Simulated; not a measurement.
**What other settings do to the phonons of (CdS)1(CdSe)3 [0001] superlattice, started as wurtzite**

Aim: a phonon run on (CdS)1(CdSe)3 [0001] superlattice, started as wurtzite at the usual settings, then tests of other inputs against it.

Method: DFT PBE, scalar-relativistic, plane waves, PAW.

The structure was built from a prototype and need not be the compound's stable phase.

## Step 1: The starting structure

Symmetry: P3m1, No. 156, trigonal system. The conventional cell has a = 4.335 Å, b = 4.335 Å, c = 14.154 Å, α = 90.00°, β = 90.00°, γ = 120.00°. Cd has 1 S at 2.57 Å and 3 Se at 2.67 Å nearest. Cd has 3 S at 2.61 Å and 1 Se at 2.69 Å nearest. Cd has 4 Se at 2.67 to 2.69 Å nearest. Nearest to Cd lie 4 Se at 2.67 to 2.68 Å. Nearest to S lie 4 Cd at 2.57 to 2.61 Å. Nearest to Se lie 4 Cd at 2.67 to 2.69 Å. Farther neighbours and most contacts between anions are not listed.

## Step 2: Zone-centre response

The cell comes from relaxations at this level that are not shown. The zone centre is the only wavevector solved here; it holds the modes that light can see, as far as symmetry allows. No field response is asked.

Contents of input.yaml:

```yaml
crystal:
  lattice:
    - [4.3348902029, 0.0, 0.0]
    - [-2.1674451015, 3.7541250383, 0.0]
    - [0.0, 0.0, 14.1540906719]
  atoms:
    - { symbol: Cd, position: [0.3333333333, 0.6666666667, 0.0075175507] }
    - { symbol: Cd, position: [0.6666666667, 0.3333333333, 0.242156263] }
    - { symbol: Cd, position: [0.3333333333, 0.6666666667, 0.4973572637] }
    - { symbol: Cd, position: [0.6666666667, 0.3333333333, 0.7523787871] }
    - { symbol: S, position: [0.3333333333, 0.6666666667, 0.1892109077] }
    - { symbol: Se, position: [0.6666666667, 0.3333333333, 0.4322063484] }
    - { symbol: Se, position: [0.3333333333, 0.6666666667, 0.6870980658] }
    - { symbol: Se, position: [0.6666666667, 0.3333333333, 0.9420748136] }
kpoints:
  mp_grid: { grid: [9, 9, 2] }
hamiltonian:
  xc: pbe
scf:
  occupations: { method: fixed }
output:
  eigenvalues: true
phonons:
  method: dfpt
```

Command:

```
> dft run input.yaml --threads 4 --pin off --max-ram 14336MiB --backend cpu --events-out ev --progress --plain --runs-dir out
```

Numbers of over 12 decimals in the logs are rounded to 6 here.

The program printed:

```text
Engine: dft, aarch64-unknown-linux-gnu
Pseudopotentials: kind: paw
Pseudopotential: Cd, paw, valence charge 20, recommended cutoff 420 eV (normal), Cd.paw
Pseudopotential: S, paw, valence charge 6, recommended cutoff 420 eV (normal), S.paw
Pseudopotential: Se, paw, valence charge 16, recommended cutoff 420 eV (normal), Se.paw
Functional definition: PBE
  parameter kappa = 0.804
  parameter beta = 0.066725
  exchange = pbe_x(kappa = kappa, mu = beta*pi^2/3)
  correlation = pbe_c(beta = beta)
Crystal: 8 atoms, lattice volume = 230.340 Å³
Basis set: ecut = 420 eV, 4529 PW (Γ), exchange–correlation on 60×60×192 points (8 copies of the dense FFT grid, shifted against one another)
Bands: 81, of which v1, the nominal top of the filled ones, is band 67 counted from 1 (66 counted from 0)
Symmetry: 6 space group operations
k-points: 50 of 162 (irreducible under 2 space group operations, time reversal used)
Non-local potential: Cd, projectors of the file, l = 0: 3, l = 1: 2, l = 2: 2, l = 3: 1
Non-local potential: S, projectors of the file, l = 0: 2, l = 1: 2, l = 2: 2
Non-local potential: Se, projectors of the file, l = 0: 2, l = 1: 2, l = 2: 3, l = 3: 1
PAW form: soft (Blöchl's): semilocal exchange-correlation on the pseudo side does not see the compensation charge
PAW one-centre angular grid: Cd, 590 points (default); XC on 64 Gauss nodes
PAW one-centre angular grid: S, 110 points (default); XC on 64 Gauss nodes
PAW one-centre angular grid: Se, 590 points (default); XC on 64 Gauss nodes
Initial density: superposition of atomic densities (neutral atoms: chi_scale 0, normalization atom), corrected by the library's trained network
Initial wavefunctions: pseudopotential atomic-orbital guess
Functional: x = pbe(κ = 0.804, μ = 0.219515), c = pbe(β = 0.066725)
SCF iter   1: F=—  HF=-50332.166510 eV  |F-HF|=—  |Δ(HF+E_count)|=         —  Δρ=1.02e-3  dr2=6.38e-3  ethr=1.77e-3  ⟨swp⟩=5.0  Hψ=12033  notcnv=0  defer=585
preconditioner: auto → Resta (q_TF=auto, 2.493 Å⁻¹)  ε∞=4.2  [insulator: Δε(μ)=0.563 eV  Ē_g=11.640 eV  n_scr=64 (ndim 8)  ℏωp=20.8 eV  f_vac=0.201  ε∞_Penn≈4.2]
SCF iter   2: F=—  HF=-50332.168062 eV  |F-HF|=—  |Δ(HF+E_count)|=   1.55e-3  Δρ=4.87e-4  dr2=1.12e-3  ethr=4.76e-6  ⟨swp⟩=2.0  Hψ=6600  notcnv=0  defer=600
SCF iter   3: F=—  HF=-50332.168098 eV  |F-HF|=—  |Δ(HF+E_count)|=   3.58e-5  Δρ=1.72e-4  dr2=1.12e-4  ethr=8.38e-7  ⟨swp⟩=2.0  Hψ=6072  notcnv=0  defer=600
SCF iter   4: F=—  HF=-50332.168162 eV  |F-HF|=—  |Δ(HF+E_count)|=   6.35e-5  Δρ=8.79e-5  dr2=2.44e-5  ethr=8.34e-8  ⟨swp⟩=2.0  Hψ=5372  notcnv=0  defer=488
SCF iter   5: F=—  HF=-50332.168199 eV  |F-HF|=—  |Δ(HF+E_count)|=   3.69e-5  Δρ=2.42e-5  dr2=2.41e-6  ethr=1.82e-8  ⟨swp⟩=2.0  Hψ=5372  notcnv=0  defer=478
SCF iter   6: F=—  HF=-50332.168458 eV  |F-HF|=—  |Δ(HF+E_count)|=   2.59e-4  Δρ=1.05e-5  dr2=2.48e-7  ethr=1.80e-9  ⟨swp⟩=2.0  Hψ=6122  notcnv=0  defer=478
SCF iter   7: F=—  HF=-50332.168458 eV  |F-HF|=—  |Δ(HF+E_count)|=   4.57e-7  Δρ=3.85e-6  dr2=4.78e-8  ethr=1.85e-10  ⟨swp⟩=2.0  Hψ=6722  notcnv=0  defer=478
SCF iter   8: F=—  HF=-50332.168458 eV  |F-HF|=—  |Δ(HF+E_count)|=   7.01e-8  Δρ=1.34e-6  dr2=4.88e-9  ethr=3.57e-11  ⟨swp⟩=2.0  Hψ=6722  notcnv=0  defer=478
SCF iter   9: F=—  HF=-50332.168458 eV  |F-HF|=—  |Δ(HF+E_count)|=   7.94e-9  Δρ=5.87e-7  dr2=1.03e-9  ethr=3.64e-12  ⟨swp⟩=2.0  Hψ=6722  notcnv=0  defer=478
SCF iter  10: F=-50332.168458 eV  HF=-50332.168458 eV  |F-HF|=9.46e-11  |Δ(HF+E_count)|=   1.37e-9  Δρ=1.33e-7  dr2=7.61e-11  ethr=1.00e-12  ⟨swp⟩=10.5  Hψ=26603  notcnv=0
SCF 1 converged in 10 iterations: F = -50332.168458 eV  dr2 = 7.61e-11
  greatest PAW one-centre occupation: 1.000 electrons in one spin orbital (limit 2), on the Cd atom at site 2 (counted from 0), in its partial waves of l = 0
DFPT response loops at Γ: preconditioner auto → none (the input reference at scf.mixing.eps_inf says where Resta's filter doesn't serve); β = 0.50; Broyden in place of MSR1
SCF converged after 10 iterations
Free energy (F): -50332.168458 eV
Harris-Foulkes:  -50332.168458 eV  (|F-HF|=9.46e-11)
Internal energy: -50332.168458 eV  (E = F + TS)
E sigma→0 (E₀):  -50332.168458 eV
Fermi energy:    6.676483 eV
--- Per-component energies (eV) ---
  E_band       = -3260.207270
  E_kinetic    = 2479.157869
  E_local      = -24158.584246  (includes V_loc(G=0)·N_el)
  E_nonlocal   = -1624.282708
  E_hartree    = 11410.017757
  E_xc         = -1114.932030
  E_vxc        = -1266.023005  (∫ρ·V_xc dr)
  E_paw        = -22668.579527  (= ΣΔE_a)
  E_vpaw       = -1510.508731  (= ΣTr[D̂ρ^β])
  E_aug_tail   = -0.001806  (compensation charges beyond the density's cutoff)
  E_ewald      = -14654.963768
  E_smearing   = -0.000000  (= −TS)
  E_closure    = 0.000000  (closes the sum)
  Σ components = -50332.168458   (vs F -50332.168458, Δ=0.00e0)
--- Band table (eV; the first three rows and the last of 50) ---
  k-point 0: bands = [... 63 lower, 6.3880, 6.5399, 6.6765, 6.6765, 7.2685, 8.8042, 9.0275, 9.0664, ... 10 higher]
  k-point 1: bands = [... 63 lower, 6.4889, 6.4889, 6.6304, 6.6304, 8.2125, 8.3112, 8.9203, 9.0791, ... 10 higher]
  k-point 2: bands = [... 63 lower, 6.0944, 6.2706, 6.4658, 6.5904, 8.0489, 9.2438, 9.5031, 9.5156, ... 10 higher]
  k-point 49: bands = [... 63 lower, 5.3435, 5.4791, 5.7232, 5.8404, 10.0268, 10.0700, 10.8595, 11.0204, ... 10 higher]
--- Phonons (Γ-DFPT): 16 representative perturbations + reference, on 50 of 162 k-points (Σ response iterations 63) ---
  k mesh reduced under 2 symmetry operations, with k and −k counted as one. Each operation leaves every solved perturbation unchanged. A smaller set is not used because it would not reduce the number of displacements times k-points to solve
  ASR residual: 9.766e-5 → 0.000e0 eV/Å²; symmetrization residual: 4.738e-5 eV/Å²
  ASR residual per site (eV/Å²): 3.04e-5 2.56e-5 3.27e-5 3.04e-5 7.44e-5 6.09e-5 4.89e-5 9.77e-5
  Γ frequencies (cm⁻¹): 0.00 0.00 0.00 28.63 28.63 29.97 29.97 37.87 37.87 80.92 85.20 120.75 157.29 160.52 160.52 161.12 161.12 162.09 162.09 178.69 186.44 204.23 204.23 257.98
  non-analytic LO–TO correction: not included (Born effective charges unavailable; polar crystals: no LO–TO splitting at Γ)
```

Wall time 8.8 min (4 threads of Arm Neoverse V2, shared host); peak memory 2.8 GiB; 34 min of CPU time.

Numbers from this step:

```yaml
gap_on_the_k_mesh: 0.5920 eV
volume_per_atom: 28.79 Å³
sum_rule_residual_before_enforcement: 9.77e-5 eV/Å²
point_group: 3m
highest_optical_mode_at_the_zone_centre_no_lo_to_term: 258.0 cm⁻¹
lowest_optical_zone_centre_mode: 28.63 cm⁻¹
```

Without the LO-TO term. Patterns of degenerate modes are one choice out of their space. Modes at Γ, with each element's share of the kinetic energy:

| mode | frequency (cm⁻¹) | symmetry | Cd % | S % | Se % |
| --- | --- | --- | --- | --- | --- |
| 1 | 0.0 | acoustic | 63 | 4 | 33 |
| 2 | 0.0 | acoustic | 63 | 4 | 33 |
| 3 | 0.0 | acoustic | 63 | 4 | 33 |
| 4 | 28.6 | E | 64 | 1 | 35 |
| 5 | 28.6 | E | 64 | 1 | 35 |
| 6 | 30.0 | E | 66 | 3 | 31 |
| 7 | 30.0 | E | 66 | 3 | 31 |
| 8 | 37.9 | E | 76 | 9 | 14 |
| 9 | 37.9 | E | 76 | 9 | 14 |
| 10 | 80.9 | A1 | 67 | 0 | 33 |
| 11 | 85.2 | A1 | 76 | 6 | 18 |
| 12 | 120.8 | A1 | 93 | 2 | 6 |
| 13 | 157.3 | A1 | 37 | 2 | 61 |
| 14 | 160.5 | E | 40 | 0 | 60 |
| 15 | 160.5 | E | 40 | 0 | 60 |
| 16 | 161.1 | E | 38 | 0 | 62 |
| 17 | 161.1 | E | 38 | 0 | 62 |
| 18 | 162.1 | E | 36 | 0 | 64 |
| 19 | 162.1 | E | 36 | 0 | 64 |
| 20 | 178.7 | A1 | 20 | 1 | 79 |
| 21 | 186.4 | A1 | 33 | 0 | 67 |
| 22 | 204.2 | E | 18 | 82 | 0 |
| 23 | 204.2 | E | 18 | 82 | 0 |
| 24 | 258.0 | A1 | 12 | 85 | 3 |

Displacements in mode 4 (28.6 cm⁻¹), the largest set to 1:
```
Cd1  0.22  1.00  0.00
Cd2  0.08  0.38  0.00
Cd3 -0.20 -0.93  0.00
Cd4 -0.08 -0.35  0.00
S5   0.08  0.36  0.00
Se6 -0.19 -0.85  0.00
Se7 -0.08 -0.35  0.00
Se8  0.20  0.92  0.00
```

Displacements in mode 12 (120.8 cm⁻¹), the largest set to 1:
```
Cd1  0.00  0.00  1.00
Cd2  0.00  0.00 -0.84
Cd3  0.00  0.00  0.85
Cd4  0.00  0.00 -0.96
S5   0.00  0.00  0.46
Se6  0.00  0.00 -0.28
Se7  0.00  0.00  0.34
Se8  0.00  0.00 -0.33
```

Before it was imposed, the acoustic sum rule was missed by 9.8e-5 eV/Å². Small misses are needed for a sound result but don't prove that mesh and cutoff are converged. The lowest optical mode is real, 28.6 cm⁻¹.

## Step 3: Test: three SCF iterations

The change under test: three SCF iterations. The ground state may not be reached.

Changes to input.yaml since step 2:

```diff
@@ -20,2 +20,3 @@
   occupations: { method: fixed }
+  max_iter: 3
 output:
```

The program printed:

```text
[... 10 set-up lines as in the run before ...]
Crystal: 8 atoms, lattice volume = 230.340 Å³
Basis set: ecut = 420 eV, 4529 PW (Γ), exchange–correlation on 60×60×192 points (8 copies of the dense FFT grid, shifted against one another)
Bands: 81, of which v1, the nominal top of the filled ones, is band 67 counted from 1 (66 counted from 0)
[... 1 set-up line as in the run before ...]
k-points: 50 of 162 (irreducible under 2 space group operations, time reversal used)
[... 10 set-up lines as in the run before ...]
SCF iter   1: F=—  HF=-50332.169380 eV  |F-HF|=—  |Δ(HF+E_count)|=         —  Δρ=1.05e-3  dr2=6.54e-3  ethr=1.77e-3  ⟨swp⟩=8.4  Hψ=36826  notcnv=0
preconditioner: auto → Resta (q_TF=auto, 2.493 Å⁻¹)  ε∞=4.2  [insulator: Δε(μ)=0.563 eV  Ē_g=11.636 eV  n_scr=64 (ndim 8)  ℏωp=20.8 eV  f_vac=0.201  ε∞_Penn≈4.2]
SCF iter   2: F=—  HF=-50332.168283 eV  |F-HF|=—  |Δ(HF+E_count)|=   1.10e-3  Δρ=4.51e-4  dr2=1.05e-3  ethr=4.88e-6  ⟨swp⟩=4.9  Hψ=17680  notcnv=0
SCF iter   3: F=—  HF=-50332.168343 eV  |F-HF|=—  |Δ(HF+E_count)|=   6.02e-5  Δρ=1.63e-4  dr2=1.14e-4  ethr=7.82e-7  ⟨swp⟩=4.0  Hψ=16958  notcnv=0
Error: did not converge after 3 iterations: dr2 = 1.14e-4 (threshold 1.00e-10), under the density mixer `msr1`, which `scf.mixing.algorithm: auto` chose by the deck's other keys (type `scf.mixing.algorithm: msr1` to keep it); at k-index 0, counted from 0 in this SCF's own list of k-points, the highest band that the last eigensolve's fill by count filled, 6.681365 eV, and the lowest that it left empty, 7.272763 eV, la [...]
```

It took 23 s on 4 threads; peak memory 1 GiB.

No converged result was reached; the numbers in the log don't describe the system.

The program's message: “did not converge after 3 iterations: dr2 = 1.14e-4 (threshold 1.00e-10), under the density mixer `msr1`, which `scf.mixing.algorithm: auto` chose by the deck's other keys (type `scf.mixing.algorithm: …”

The fault put into the input: too few SCF iterations.

## Step 4: Test: symmetry off

The change under test: symmetry off. The result should not change, only the cost.

Changes to input.yaml since step 3:

```diff
@@ -14,2 +14,3 @@
     - { symbol: Se, position: [0.6666666667, 0.3333333333, 0.9420748136] }
+  symmetry: { detect: false }
 kpoints:
@@ -20,3 +21,2 @@
   occupations: { method: fixed }
-  max_iter: 3
 output:
```

The program printed:

```text
[... 10 set-up lines as in the run before ...]
Crystal: 8 atoms, lattice volume = 230.340 Å³
Basis set: ecut = 420 eV, 4529 PW (Γ), exchange–correlation on 60×60×192 points (8 copies of the dense FFT grid, shifted against one another)
Bands: 81, of which v1, the nominal top of the filled ones, is band 67 counted from 1 (66 counted from 0)
Symmetry: 1 space group operations
k-points: 82 of 162 (time reversal used)
[... 10 set-up lines as in the run before ...]
SCF iter   1: F=—  HF=-50332.166524 eV  |F-HF|=—  |Δ(HF+E_count)|=         —  Δρ=1.02e-3  dr2=6.38e-3  ethr=1.77e-3  ⟨swp⟩=5.0  Hψ=19736  notcnv=0  defer=961
preconditioner: auto → Resta (q_TF=auto, 2.493 Å⁻¹)  ε∞=4.2  [insulator: Δε(μ)=0.563 eV  Ē_g=11.640 eV  n_scr=64 (ndim 8)  ℏωp=20.8 eV  f_vac=0.201  ε∞_Penn≈4.2]
SCF iter   2: F=—  HF=-50332.168050 eV  |F-HF|=—  |Δ(HF+E_count)|=   1.53e-3  Δρ=4.87e-4  dr2=1.12e-3  ethr=4.76e-6  ⟨swp⟩=2.0  Hψ=10824  notcnv=0  defer=984
SCF iter   3: F=—  HF=-50332.168095 eV  |F-HF|=—  |Δ(HF+E_count)|=   4.42e-5  Δρ=1.72e-4  dr2=1.12e-4  ethr=8.37e-7  ⟨swp⟩=2.0  Hψ=9955  notcnv=0  defer=984
SCF iter   4: F=—  HF=-50332.168162 eV  |F-HF|=—  |Δ(HF+E_count)|=   6.74e-5  Δρ=8.78e-5  dr2=2.44e-5  ethr=8.35e-8  ⟨swp⟩=2.0  Hψ=8807  notcnv=0  defer=802
SCF iter   5: F=—  HF=-50332.168188 eV  |F-HF|=—  |Δ(HF+E_count)|=   2.57e-5  Δρ=2.41e-5  dr2=2.39e-6  ethr=1.82e-8  ⟨swp⟩=2.0  Hψ=8807  notcnv=0  defer=787
SCF iter   6: F=—  HF=-50332.168458 eV  |F-HF|=—  |Δ(HF+E_count)|=   2.70e-4  Δρ=1.05e-5  dr2=2.47e-7  ethr=1.78e-9  ⟨swp⟩=2.0  Hψ=10037  notcnv=0  defer=787
SCF iter   7: F=—  HF=-50332.168458 eV  |F-HF|=—  |Δ(HF+E_count)|=   4.56e-7  Δρ=3.85e-6  dr2=4.76e-8  ethr=1.84e-10  ⟨swp⟩=2.0  Hψ=11021  notcnv=0  defer=787
SCF iter   8: F=—  HF=-50332.168458 eV  |F-HF|=—  |Δ(HF+E_count)|=   6.94e-8  Δρ=1.34e-6  dr2=4.87e-9  ethr=3.55e-11  ⟨swp⟩=2.0  Hψ=11021  notcnv=0  defer=787
SCF iter   9: F=—  HF=-50332.168458 eV  |F-HF|=—  |Δ(HF+E_count)|=   7.92e-9  Δρ=5.86e-7  dr2=1.03e-9  ethr=3.63e-12  ⟨swp⟩=2.0  Hψ=11021  notcnv=0  defer=787
SCF iter  10: F=-50332.168458 eV  HF=-50332.168458 eV  |F-HF|=1.09e-10  |Δ(HF+E_count)|=   1.36e-9  Δρ=1.33e-7  dr2=7.65e-11  ethr=1.00e-12  ⟨swp⟩=10.4  Hψ=43898  notcnv=0
SCF 1 converged in 10 iterations: F = -50332.168458 eV  dr2 = 7.65e-11
[...]
DFPT response loops at Γ: preconditioner auto → none (the input reference at scf.mixing.eps_inf says where Resta's filter doesn't serve); β = 0.50; Broyden in place of MSR1
```

It took 16 min on 4 threads; peak memory 4.1 GiB.

The run was cut off at the time limit after its SCF cycle had converged; no result of it is taken.

The program's message: “Warning: RAYON”

## Step 5: What came out

- highest optical mode at the zone centre (no LO-TO term), base: 258 cm⁻¹
- lowest optical zone-centre mode, base: 28.6 cm⁻¹

With three SCF iterations the run did not converge: too few SCF iterations. With symmetry off the run was stopped at its time limit after 960 s, which says nothing on the setting. The starting cell was built on a prototype and not taken from a measurement, so the phase need not exist. These are harmonic frequencies at zero temperature: anharmonic shifts, linewidths and thermal expansion are left out.

[Logs are printed without paths, hosts, clocks, repeated set-up lines and the standing remarks that a program may print on its own settings, such as how far it seeks lower states.]

[Hosts, paths, dates, database ids (printed as entryN), source tags and the programs' standing remarks are cut or masked in the printed files.]
